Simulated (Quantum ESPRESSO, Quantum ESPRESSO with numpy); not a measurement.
## ZnS (3C polytype, cell built by hand): Seebeck coefficient, 600 K against p-type doping, fitted and tested on a withheld row

System: ZnS (3C polytype, cell built by hand), 1 Zn and 1 S in the cell, space group F-43m. Cell as run: a = 3.784, b = 3.784, c = 3.784 Å, angles 60.0, 60.0, 60.0°, 2 atoms. From the study “Band extrema and thermoelectric coefficients of ZnS (3C polytype, cell built by hand)”.

Method: DFT PBEsol, scalar-relativistic, plane waves, GBRV ultrasoft pseudopotentials (Quantum ESPRESSO 7.5). Settings shared by all rows: cutoff 45 Ry. Semilocal functionals usually give gaps that are too small, and light masses that are too light along with them. Without spin–orbit coupling the valence top is threefold; the coupling would split off one band and change the heavy-hole masses. The cell was built by hand with ideal stacking and relaxed free-standing, without a substrate.

Mean of the diagonal.

Computed values, one withheld:

| p-type doping (cm⁻³) | Seebeck coefficient, 600 K (μV/K) |
| --- | --- |
| 1.000e17 | 883.2 |
| 1.000e18 | 684.8 |
| 3.000e18 | 590.2 |
| 1.000e19 | 486.6 |
| 3.000e19 | ? |
| 1.000e20 | 290.4 |
| 3.000e20 | 200.6 |
| 1.000e21 | 115.1 |

Choose a law, fit it, and give the withheld Seebeck coefficient, 600 K (p-type doping = 3.000e19 cm⁻³).

**Law.** For a non-degenerate semiconductor the Seebeck coefficient moves by (k/e) ln 10 = 198 μV/K for each decade of carriers, a straight line in log10 n. Only rows with |S| over 200 μV/K (a picked bound, near the onset of degeneracy) and past any maximum of |S| are used. In symbols, S = c0 + c1 log10 n, with Seebeck coefficient, 600 K in μV/K.

**Fit.** Least squares on 6 rows: the means are 18.8257 for log10 n and 522.633 for the value; the sums about the means are Sxx = 8.27271 and Sxy = -1626.51. So c1 = Sxy/Sxx = -196.612 and c0 = 522.633 − c1 × 18.8257 = 4223.99.

| p-type doping (cm⁻³) | log10 n | computed | fit | computed − fit |
| --- | --- | --- | --- | --- |
| 1.000e17 | 17 | 883.2 | 881.59 | 1.61 |
| 1.000e18 | 18 | 684.8 | 684.97 | -0.17 |
| 3.000e18 | 18.477 | 590.2 | 591.19 | -0.99 |
| 1.000e19 | 19 | 486.6 | 488.36 | -1.76 |
| 1.000e20 | 20 | 290.4 | 291.75 | -1.35 |
| 3.000e20 | 20.477 | 200.6 | 197.97 | 2.63 |

The slope is -197 μV/K a decade, 99 % of the non-degenerate 198.

**Prediction.** At p-type doping = 3.000e19 cm⁻³, log10 n = 19.477, so the law predicts 394.58 μV/K. The computed value is 392.4 μV/K, 2.18 below the prediction (0.6 % of it). The row lies between fitted rows, so this is an interpolation. The miss is 1.4 times the rms residual of the fit, 1.61.

Measured cost of this study's runs, whether or not they are used above (Quantum ESPRESSO's pw.x, PBEsol, ZnS, 2 atoms, cutoff 45 Ry), all on 4 MPI ranks of Intel Xeon at 2.70GHz, shared host:

| run | k-mesh | dense mesh | runs | wall time |
| --- | --- | --- | --- | --- |
| SCF | 6×6×6 | – | 1 | 5.7 s |
| cell relaxation | 8×8×8 | – | 1 | 33 s |
| SCF | 8×8×8 | – | 1 | 8.7 s |
| states at fixed density | 18×18×18 | 18×18×18 | 1 | 18 s |
| bands at fixed density | – | – | 2 | 5.8 to 12 s each |

Each time is that of one step. Some steps read the files of earlier runs, which need not all be listed here.

[Hosts, paths, dates, database ids (printed as entryN), source tags and the programs' standing remarks are cut or masked in the printed files.]
